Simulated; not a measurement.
# Twisted fluorographene bilayer, 38.21° (56 atoms): taking the cell apart, part 2 of 3

How much energy holds the two parts of twisted fluorographene bilayer, 38.21° (56 atoms) together, how does it fall off with distance, and how much does it hang on the functional?

Kohn-Sham DFT, revPBE+D4, PAW (set soft_2), plane waves.

The cell: 28 C and 28 F. The cell is under 6 Å thick along two periodic directions.

So far. Step 2 (Single point at the start): The r.m.s. force at the start is 0.37 eV/Å. Step 3 (Relaxation): The relaxation converged after 4 steps, 0.254 eV below its start, with a largest force component of 0.0085 eV/Å.

**4. Single point at the relaxed geometry**

The electronic structure is read at the final geometry, in a run of its own.

Input file input.yaml:

```yaml
crystal:
  lattice:
    - [6.879, 0.0, 0.0]
    - [-3.4395, 5.95739, 0.0]
    - [0.0, 0.0, 25.14]
  atoms:
    - { symbol: C, position: [0.19028, 0.23782, 0.38949] }
    - { symbol: C, position: [0.23791, 0.04737, 0.3699] }
    - { symbol: F, position: [0.19044, 0.23778, 0.44413] }
    - { symbol: F, position: [0.23791, 0.04727, 0.31524] }
    - { symbol: C, position: [0.33308, 0.66637, 0.38945] }
    - { symbol: C, position: [0.38074, 0.47592, 0.36987] }
    [... 44 atom lines left out ...]
    - { symbol: F, position: [0.33223, 0.46664, 0.68479] }
    - { symbol: F, position: [0.37996, 0.70481, 0.55592] }
    - { symbol: C, position: [0.47512, 0.18089, 0.63009] }
    - { symbol: C, position: [0.52273, 0.41898, 0.61053] }
    - { symbol: F, position: [0.47507, 0.18079, 0.68475] }
    - { symbol: F, position: [0.52258, 0.41885, 0.55589] }
kpoints:
  mp_grid: { grid: [3, 3, 1] }
hamiltonian:
  xc: revpbe
  dispersion: d4
scf:
  occupations: { method: fixed }
output:
  forces: true
  populations: true
  dos:
    method: { smearing: { sigma: 0.08 } }
    de: 0.1
    projected:
      site_lists:
        C: [C]
        F: [F]
        layer_1: [0, 1, 2, 3, 4, 5, 6, 7, 8, 9, 10, 11, 12, 13, 14, 15, 16, 17, 18, 19, 20, 21, 22, 23, 24, 25, 26, 27]
        layer_2: [28, 29, 30, 31, 32, 33, 34, 35, 36, 37, 38, 39, 40, 41, 42, 43, 44, 45, 46, 47, 48, 49, 50, 51, 52, 53, 54, 55]
  eigenvalues: true
  write_density: true
  write_potential: true
  volumetric_format: npy
  elf: true
```

Command:

```bash
$ dft run input.yaml --threads 4 --pin off --max-ram 8192MiB --backend cpu --events-out ev --progress --plain --runs-dir out
```

Numbers of over 12 decimals in the logs are rounded to 6 here.

What it wrote:

```text
[...]
Crystal: 56 atoms, lattice volume = 1030.259 Å³
Basis set: ecut = 420 eV, 20209 PW (Γ), exchange–correlation on 96×96×360 points (8 copies of the dense FFT grid, shifted against one another)
Bands: 210, of which v1, the nominal top of the filled ones, is band 154 counted from 1 (153 counted from 0)
Symmetry: 1 space group operations
[...]
k-points: 5 of 9 (time reversal used)
[...]
SCF iter   1: F=—  HF=-29709.405894 eV  |F-HF|=—  |Δ(HF+E_count)|=         —  Δρ=7.12e-3  dr2=2.40e-1  ethr=1.77e-3  ⟨swp⟩=6.0  Hψ=4393  notcnv=0  defer=269
[...]
SCF iter   8: F=-29709.371296 eV  HF=-29709.371296 eV  |F-HF|=3.13e-9  |Δ(HF+E_count)|=   1.45e-6  Δρ=2.55e-6  dr2=6.32e-8  ethr=3.25e-11  ⟨swp⟩=28.0  Hψ=11377  notcnv=0
SCF 1 converged in 8 iterations: F = -29709.371296 eV  dr2 = 6.32e-8
[...]
WARN: The output density's exchange-correlation potential varies sharply where the density is thin. Do not read a vacuum level from v_tot or v_xc, or from such a field of the output density. On a cell that repeats whose density bears no net charge and no dipole along the vacuum's axis use v_es (v_loc + v_h of the components); [...]
SCF converged after 8 iterations
Free energy (F): -29709.371296 eV
[...]
Internal energy: -29709.371296 eV  (E = F + TS)
E sigma→0 (E₀):  -29709.371296 eV
Fermi energy:    -1.805361 eV
[...]
--- Forces (eV/Å), atoms counted from 1 ---
  atom   1  C      0.00318456     0.00064500    -0.00851145
  atom   2  C     -0.00179616    -0.00606222     0.00179887
  atom   3  F      0.00088918     0.00091079     0.00463505
  atom   4  F     -0.00076137     0.00189984    -0.00434040
  atom   5  C      0.00029632     0.00157016    -0.00625170
  atom   6  C      0.00131975    -0.00023701     0.00041567
  atom   7  F      0.00133267     0.00110781     0.00268113
  atom   8  F     -0.00161628     0.00029700    -0.00441040
  atom   9  C     -0.00193925     0.00074414     0.00105944
  atom  10  C      0.00191403    -0.00464848    -0.00990728
  atom  11  F     -0.00255478     0.00085431     0.00590583
  atom  12  F      0.00115420     0.00028695     0.00085089
  atom  13  C      0.00386764    -0.00221964    -0.00021021
  atom  14  C      0.00029883    -0.00293528    -0.00974998
[...]
atom  55  F      0.00109491    -0.00048365     0.00389416
  atom  56  F     -0.00198754     0.00037079    -0.00377133
  max |Σ_I F_I| component: 3.99e-6 eV/Å
--- Band table (eV; the first three rows and the last of 5) ---
[...]
--- Löwdin populations: 56 sites ---
  site symbol       q [e]
     0      C      3.7085
     1      C      3.7074
     2      F      7.2172
[...]
55      F      7.2173
  spilling = 0.006752 (of n_electrons = 308.000000)
```

Elapsed: 69 s, on 4 threads of Arm Neoverse V1, shared host; peak memory 4.1 GiB.

The program notes that the exchange-correlation potential is rough where the density is thin.

The run gave:

- free energy: -29709.3713 eV
- free energy per atom: -530.5245 eV/atom
- SCF cycles: 8
- r.m.s. force component: 0.00389 eV/Å
- longest force: 0.01574 eV/Å
- Fermi energy: -1.805 eV
- gap (highest filled to lowest empty level): 3.164 eV
- potential in mid-vacuum, over the Fermi level: 7.574 eV
- potential 4.5 Å over the upper face: 7.575 eV
- potential 4.5 Å under the lower face: 7.573 eV
- spilling of the projection: 0.006752

Löwdin charges by element (they lack the spilled electrons, 0.037 e an atom on average):

| element | coordination | atoms | mean charge (e) | spread | least | most |
| --- | --- | --- | --- | --- | --- | --- |
| C | all | 28 | 0.292 | 5.0e-4 | 0.291 | 0.293 |
| F | all | 28 | -0.218 | 5.0e-4 | -0.218 | -0.217 |

By region:

| region | atoms | mean length of the force (eV/Å) |
| --- | --- | --- |
| layer 1 | 28 | 0.005 |
| layer 2 | 28 | 0.007 |

Density of states as counts of states in windows of 1 eV (from the Fermi level), total and the larger projections:

```csv
from (eV),to (eV),total,F p,layer 1,layer 2,C p
-10,-9,10.3,3.6,5.1,5.1,4.2
-9,-8,14.8,7.6,7.3,7.3,4.9
-8,-7,28.3,15.6,14.0,14.0,10.4
-7,-6,32.4,18.5,16.1,16.1,12.6
-6,-5,11.7,5.3,5.8,5.8,6.1
-5,-4,25.7,21.8,12.8,12.8,2.9
-4,-3,50.8,46.3,25.2,25.2,2.8
-3,-2,13.3,10.3,6.6,6.6,2.3
-2,-1,16.8,11.4,8.3,8.3,5.1
-1,0,8.2,4.2,4.1,4.1,3.8
0,1,0.3,0.1,0.1,0.1,0.2
1,3,0.0,0.0,0.0,0.0,0.0
3,4,1.8,0.4,0.9,0.9,1.1
4,5,4.1,1.0,2.0,2.0,2.6
```

The curve was stored every 0.100 eV, coarse against its broadening of 0.08 eV, so these counts are rough.

With fixed occupations the program's Fermi level is the highest filled level; weight inside the gap is the broadening of levels at its edges.

Between -26 and -10 eV lie 96 more states.

The levels nearest the highest filled one (over half full), pooled over k-points and spins:

| level less the highest filled one (eV) | occupation |
| --- | --- |
| -0.374 | 2 |
| -0.374 | 2 |
| -0.0016 | 2 |
| -0.0012 | 2 |
| -7.0e-4 | 2 |
| 0 | 2 |
| 3.16 | 0 |
| 3.40 | 0 |
| 3.89 | 0 |
| 3.89 | 0 |
| 3.89 | 0 |
| 4.13 | 0 |

Planar average of the electrostatic potential energy along the normal, with the Fermi level as zero, after a running mean with a triangular window 4 Å wide at its base:

```csv
height (Å),potential energy (eV)
0.0,7.57
0.7,7.57
1.4,7.57
2.1,7.57
2.8,7.57
3.6,7.57
4.3,7.57
5.0,7.56
5.7,7.33
6.4,6.02
7.1,3.52
7.8,-0.91
8.5,-5.48
9.2,-8.83
10.1,-8.16
10.8,-4.41
11.5,0.30
12.2,3.50
12.8,3.73
13.5,1.20
14.2,-3.53
14.9,-7.51
15.8,-9.17
16.5,-6.26
17.2,-1.90
17.9,2.79
18.6,5.62
19.3,7.17
20.0,7.56
20.7,7.57
21.4,7.57
22.2,7.57
22.9,7.57
23.6,7.57
24.3,7.57
25.0,7.57
```

Valence density in the ca plane at fractional y = 0.038, with atoms of C and F within 0.2 Å of it. It is the smooth field of the valence electrons, not physical close to the nuclei.

Ten steps, logarithmic in the rise over the least value, from '0' (0 e/Å³) to '9' (10 e/Å³), each cell a mean:
```
11232111100000111134544565310000000000000000
22444333320000111123322222100000000000000000
23455446641000111112211110000000000000000000
12455457741000011112221111000000000000000000
12344345531000222223432232100000000000000000
22333222210001455345543333100000000000000000
22343211100002566445542222100000000000000000
33454323320002455344431111000000000000000000
23455457641001233223321111000000000000000000
12465568852000111123332232100000000000000000
12455457752000122224432333100000000000000000
33555334421002465445542222100000000000000000
65564211110013788556542111000000000000000000
76664210000013798656542111000000000000000000
65554211100002565445542232100000000000000000
33443211100000222235654676310000000000000000
11222111100000011135666899510000000000000000
11121111000000001135656898510000000000000000
```
Columns run along c (16.0 Å, from fractional 0.34 to 0.98 of the cell), rows up along a (6.9 Å). Atoms in or near the plane, at fractional coordinates: C at (0.37, 0.24), C at (0.63, 0.05), F at (0.68, 0.05).

ELF in the ca plane at fractional y = 0.038, with atoms of C and F within 0.2 Å of it. It is the smooth field of the valence electrons, not physical close to the nuclei.

Ten even steps from '0' (0.00) to '9' (0.91), each cell a mean:
```
01232000100000000036753688620000000000000000
12686226751000010013421243200000000000000000
13898458973000010001100000000000000000000000
02787468984000000001210121000000000000000000
01465347862001342126641255300000000000000000
11454113420004786359972366410000000000000000
22564100000015897458961244200000000000000000
23787224541004897347740011000000000000000000
13897458973002454125520011000000000000000000
02675578884000000013431255300000000000000000
02676568984001232036741366410000000000000000
33898336762004887358961244200000000000000000
65577201210016887656761011000000000000000000
86125200000016887744651000000000000000000000
75465100000015887459971255300000000000000000
33564100000001342159964789730000000000000000
00121000000000000035227768730000000000000000
00000000000000000035327778730000000000000000
```
Columns run along c (16.0 Å, from fractional 0.34 to 0.98 of the cell), rows up along a (6.9 Å). Atoms in or near the plane, at fractional coordinates: C at (0.37, 0.24), C at (0.63, 0.05), F at (0.68, 0.05).

Between filled and empty levels lie 3.16 eV on the run's k-points; the mesh holds the band edges only if they fold onto it, so the gap at this level can be narrower or closed, while semilocal functionals tend to narrow gaps against experiment. Mean Löwdin charges: C +0.29, F -0.22 e (they miss 0.68 % of the electrons, so they add up to more than the cell's charge). Charges this small depend on the projection, at times even in sign. The potential stands 7.58 eV above the highest filled level over the upper face and 7.57 eV under the lower one, a reading of the ionisation potential at this level on the run's k-points.

**5. The lower part alone**

The lower part (layer 1) is solved alone, atoms held, in the same cell.

Input file input.yaml:

```yaml
crystal:
  lattice:
    - [6.879, 0.0, 0.0]
    - [-3.4395, 5.95739, 0.0]
    - [0.0, 0.0, 25.14]
  atoms:
    - { symbol: C, position: [0.19028, 0.23782, 0.38949] }
    - { symbol: C, position: [0.23791, 0.04737, 0.3699] }
    - { symbol: F, position: [0.19044, 0.23778, 0.44413] }
    - { symbol: F, position: [0.23791, 0.04727, 0.31524] }
    - { symbol: C, position: [0.33308, 0.66637, 0.38945] }
    - { symbol: C, position: [0.38074, 0.47592, 0.36987] }
    [... 16 atom lines left out ...]
    - { symbol: F, position: [0.90463, 0.38065, 0.44416] }
    - { symbol: F, position: [0.95222, 0.19025, 0.31525] }
    - { symbol: C, position: [0.0474, 0.80925, 0.3895] }
    - { symbol: C, position: [0.09498, 0.61876, 0.36989] }
    - { symbol: F, position: [0.04738, 0.80919, 0.44415] }
    - { symbol: F, position: [0.09489, 0.6187, 0.31522] }
kpoints:
  mp_grid: { grid: [3, 3, 1] }
hamiltonian:
  xc: revpbe
  dispersion: d4
scf:
  occupations: { method: fermi_dirac, width: 0.05 }
output:
  forces: true
  eigenvalues: true
  write_density: true
  write_potential: true
  volumetric_format: npy
```

What it wrote:

```text
[...]
Crystal: 28 atoms, lattice volume = 1030.259 Å³
Basis set: ecut = 420 eV, 20209 PW (Γ), exchange–correlation on 96×96×360 points (8 copies of the dense FFT grid, shifted against one another)
Bands: 105, of which v1, the nominal top of the filled ones, is band 77 counted from 1 (76 counted from 0)
Symmetry: 1 space group operations
[...]
k-points: 5 of 9 (time reversal used)
[...]
SCF iter   1: F=—  HF=-14854.526830 eV  |F-HF|=—  |Δ(HF+E_count)|=         —  Δρ=4.88e-3  dr2=1.07e-1  ethr=1.77e-3  ⟨swp⟩=7.6  Hψ=2498  notcnv=0  defer=69
[...]
SCF iter   8: F=-14854.509181 eV  HF=-14854.509181 eV  |F-HF|=1.18e-8  |Δ(HF+E_count)|=   6.83e-9  Δρ=7.53e-7  dr2=3.42e-9  ethr=6.49e-11  ⟨swp⟩=11.6  Hψ=4070  notcnv=0
SCF 1 converged in 8 iterations: F = -14854.509181 eV  dr2 = 3.42e-9
[...]
SCF converged after 8 iterations
Free energy (F): -14854.509181 eV
[...]
Internal energy: -14854.509181 eV  (E = F + TS)
E sigma→0 (E₀):  -14854.509181 eV
Fermi energy:    -3.043578 eV
[...]
--- Forces (eV/Å), atoms counted from 1 ---
  atom   1  C      0.00266236     0.00076006    -0.02246069
  atom   2  C     -0.00175730    -0.00617082     0.00251127
  atom   3  F     -0.00456601     0.00246089     0.02701724
  atom   4  F     -0.00076992     0.00195832    -0.00761916
  atom   5  C      0.00045263     0.00178270    -0.01989445
  atom   6  C      0.00139010    -0.00032133     0.00112988
  atom   7  F      0.00383734     0.00406933     0.04255358
  atom   8  F     -0.00165017     0.00032551    -0.00767234
  atom   9  C     -0.00175785     0.00066012    -0.01312513
  atom  10  C      0.00190610    -0.00448962    -0.00920280
  atom  11  F     -0.00077399     0.00073864     0.02002465
  atom  12  F      0.00117689     0.00023809    -0.00242889
  atom  13  C      0.00359278    -0.00269140    -0.01408471
  atom  14  C      0.00037735    -0.00299782    -0.00911527
[...]
atom  27  F      0.00047290     0.00180937     0.01716849
  atom  28  F     -0.00047459     0.00067146     0.00017718
  max |Σ_I F_I| component: 2.16e-5 eV/Å
--- Band table (eV; the first three rows and the last of 5) ---
[...]
```

Wall time 28 s (4 threads); peak memory 2.2 GiB.

**6. The upper part alone**

The upper part (layer 2) is solved alone in the same way (parts and shifted cells take a small Fermi–Dirac smearing, in case cut bonds close the gap).

input.yaml, the sections that differ from step 5:

```yaml
crystal:
  lattice:
    - [6.879, 0.0, 0.0]
    - [-3.4395, 5.95739, 0.0]
    - [0.0, 0.0, 25.14]
  atoms:
    - { symbol: C, position: [0.18944, 0.75239, 0.63009] }
    - { symbol: C, position: [0.23703, 0.99046, 0.61047] }
    - { symbol: F, position: [0.18927, 0.75241, 0.68476] }
    - { symbol: F, position: [0.23701, 0.99049, 0.55582] }
    - { symbol: C, position: [0.04658, 0.03809, 0.63008] }
    - { symbol: C, position: [0.09417, 0.27618, 0.61051] }
    [... 16 atom lines left out ...]
    - { symbol: F, position: [0.33223, 0.46664, 0.68479] }
    - { symbol: F, position: [0.37996, 0.70481, 0.55592] }
    - { symbol: C, position: [0.47512, 0.18089, 0.63009] }
    - { symbol: C, position: [0.52273, 0.41898, 0.61053] }
    - { symbol: F, position: [0.47507, 0.18079, 0.68475] }
    - { symbol: F, position: [0.52258, 0.41885, 0.55589] }
# kpoints, hamiltonian, scf, output: as in step 5
```

What it wrote:

```text
[...]
Crystal: 28 atoms, lattice volume = 1030.259 Å³
Basis set: ecut = 420 eV, 20209 PW (Γ), exchange–correlation on 96×96×360 points (8 copies of the dense FFT grid, shifted against one another)
Bands: 105, of which v1, the nominal top of the filled ones, is band 77 counted from 1 (76 counted from 0)
Symmetry: 1 space group operations
[...]
k-points: 5 of 9 (time reversal used)
[...]
SCF iter   1: F=—  HF=-14854.526631 eV  |F-HF|=—  |Δ(HF+E_count)|=         —  Δρ=4.88e-3  dr2=1.07e-1  ethr=1.77e-3  ⟨swp⟩=7.6  Hψ=2519  notcnv=0  defer=69
[...]
SCF iter   8: F=-14854.509167 eV  HF=-14854.509167 eV  |F-HF|=1.10e-8  |Δ(HF+E_count)|=   1.31e-7  Δρ=7.38e-7  dr2=3.98e-9  ethr=6.49e-11  ⟨swp⟩=26.4  Hψ=5314  notcnv=0
SCF 1 converged in 8 iterations: F = -14854.509167 eV  dr2 = 3.98e-9
[...]
SCF converged after 8 iterations
Free energy (F): -14854.509167 eV
[...]
Internal energy: -14854.509167 eV  (E = F + TS)
E sigma→0 (E₀):  -14854.509167 eV
Fermi energy:    -3.042919 eV
[...]
--- Forces (eV/Å), atoms counted from 1 ---
  atom   1  C     -0.00326446    -0.00455863     0.00636355
  atom   2  C      0.00240445     0.00156233     0.02109644
  atom   3  F      0.00320651     0.00021886     0.00068594
  atom   4  F      0.00200408    -0.00196340    -0.01519147
  atom   5  C      0.00417130    -0.00415252     0.00630886
  atom   6  C     -0.00080414    -0.00037779     0.02184206
  atom   7  F     -0.00257345     0.00033554     0.00137552
  atom   8  F      0.00482939     0.00116643    -0.02902187
  atom   9  C     -0.00450388     0.00202092     0.00379528
  atom  10  C     -0.00594872    -0.00083265     0.02370036
  atom  11  F      0.00031091     0.00132217    -0.00145916
  atom  12  F     -0.00355806     0.00312968    -0.02828724
  atom  13  C      0.00301588     0.00009710     0.00263724
  atom  14  C     -0.00330791     0.00034894     0.02767981
[...]
atom  27  F      0.00104648    -0.00043038     0.00717928
  atom  28  F      0.00057101     0.00589819    -0.03089748
  max |Σ_I F_I| component: 5.34e-5 eV/Å
--- Band table (eV; the first three rows and the last of 5) ---
[...]
```

Elapsed: 24 s, on 4 threads; peak memory 2.2 GiB; 93 s of CPU time.

The whole (-29709.371 eV) less the lower (-14854.509 eV) and the upper part (-14854.509 eV) leaves -0.353 eV.

**7. Upper part moved by +0.3 Å**

Moving the upper part rigidly maps the well in which it sits.

Input file input.yaml:

```yaml
crystal:
  lattice:
    - [6.879, 0.0, 0.0]
    - [-3.4395, 5.95739, 0.0]
    - [0.0, 0.0, 25.14]
  atoms:
    - { symbol: C, position: [0.19028, 0.23782, 0.38949] }
    - { symbol: C, position: [0.23791, 0.04737, 0.3699] }
    - { symbol: F, position: [0.19044, 0.23778, 0.44413] }
    - { symbol: F, position: [0.23791, 0.04727, 0.31524] }
    - { symbol: C, position: [0.33308, 0.66637, 0.38945] }
    - { symbol: C, position: [0.38074, 0.47592, 0.36987] }
    [... 44 atom lines left out ...]
    - { symbol: F, position: [0.33223, 0.46664, 0.69672] }
    - { symbol: F, position: [0.37996, 0.70481, 0.56785] }
    - { symbol: C, position: [0.47512, 0.18089, 0.64202] }
    - { symbol: C, position: [0.52273, 0.41898, 0.62246] }
    - { symbol: F, position: [0.47507, 0.18079, 0.69668] }
    - { symbol: F, position: [0.52258, 0.41885, 0.56782] }
kpoints:
  mp_grid: { grid: [3, 3, 1] }
hamiltonian:
  xc: revpbe
  dispersion: d4
scf:
  occupations: { method: fermi_dirac, width: 0.05 }
output:
  forces: true
  eigenvalues: true
```

What it wrote:

```text
[...]
Crystal: 56 atoms, lattice volume = 1030.259 Å³
Basis set: ecut = 420 eV, 20209 PW (Γ), exchange–correlation on 96×96×360 points (8 copies of the dense FFT grid, shifted against one another)
Bands: 210, of which v1, the nominal top of the filled ones, is band 154 counted from 1 (153 counted from 0)
Symmetry: 1 space group operations
[...]
k-points: 5 of 9 (time reversal used)
[...]
SCF iter   1: F=—  HF=-29709.380516 eV  |F-HF|=—  |Δ(HF+E_count)|=         —  Δρ=7.11e-3  dr2=2.27e-1  ethr=1.77e-3  ⟨swp⟩=7.4  Hψ=4901  notcnv=0  defer=145
[...]
SCF iter   8: F=-29709.343388 eV  HF=-29709.343388 eV  |F-HF|=1.14e-8  |Δ(HF+E_count)|=   4.19e-7  Δρ=1.95e-6  dr2=2.44e-8  ethr=3.25e-11  ⟨swp⟩=17.2  Hψ=4850  notcnv=0
SCF 1 converged in 8 iterations: F = -29709.343388 eV  dr2 = 2.44e-8
[...]
SCF converged after 8 iterations
Free energy (F): -29709.343388 eV
[...]
Internal energy: -29709.343388 eV  (E = F + TS)
E sigma→0 (E₀):  -29709.343388 eV
Fermi energy:    -0.184925 eV
[...]
--- Forces (eV/Å), atoms counted from 1 ---
  atom   1  C      0.00258037     0.00079433    -0.00964682
  atom   2  C     -0.00176657    -0.00616573     0.00164811
  atom   3  F     -0.00383440     0.00223505     0.03612651
  atom   4  F     -0.00077031     0.00196607    -0.00481080
  atom   5  C      0.00051713     0.00185127    -0.00714298
  atom   6  C      0.00139469    -0.00032672     0.00023129
  atom   7  F      0.00348274     0.00367299     0.04868028
  atom   8  F     -0.00165749     0.00032638    -0.00486465
  atom   9  C     -0.00172823     0.00068215    -0.00028879
  atom  10  C      0.00190154    -0.00451130    -0.01010812
  atom  11  F     -0.00102268     0.00071756     0.03058143
  atom  12  F      0.00118317     0.00024563     0.00037033
  atom  13  C      0.00356680    -0.00279323    -0.00128879
  atom  14  C      0.00035748    -0.00299039    -0.01001965
[...]
atom  55  F      0.00104257    -0.00043468     0.00437857
  atom  56  F      0.00025934     0.00515769    -0.03918916
  max |Σ_I F_I| component: 4.41e-5 eV/Å
--- Band table (eV; the first three rows and the last of 5) ---
[...]
```

The job ended after 37 s (4 threads; peak memory 3.8 GiB).

Upper part moved by +0.3 Å: the energy stands 0.0279 eV above that of the reference.

[end of part 2 of 3]

[Logs are printed without paths, hosts, clocks, repeated set-up lines and the standing remarks that a program may print on its own settings, such as how far it seeks lower states.]

[Hosts, paths, dates, database ids (printed as entryN), source tags and the programs' standing remarks are cut or masked in the printed files.]
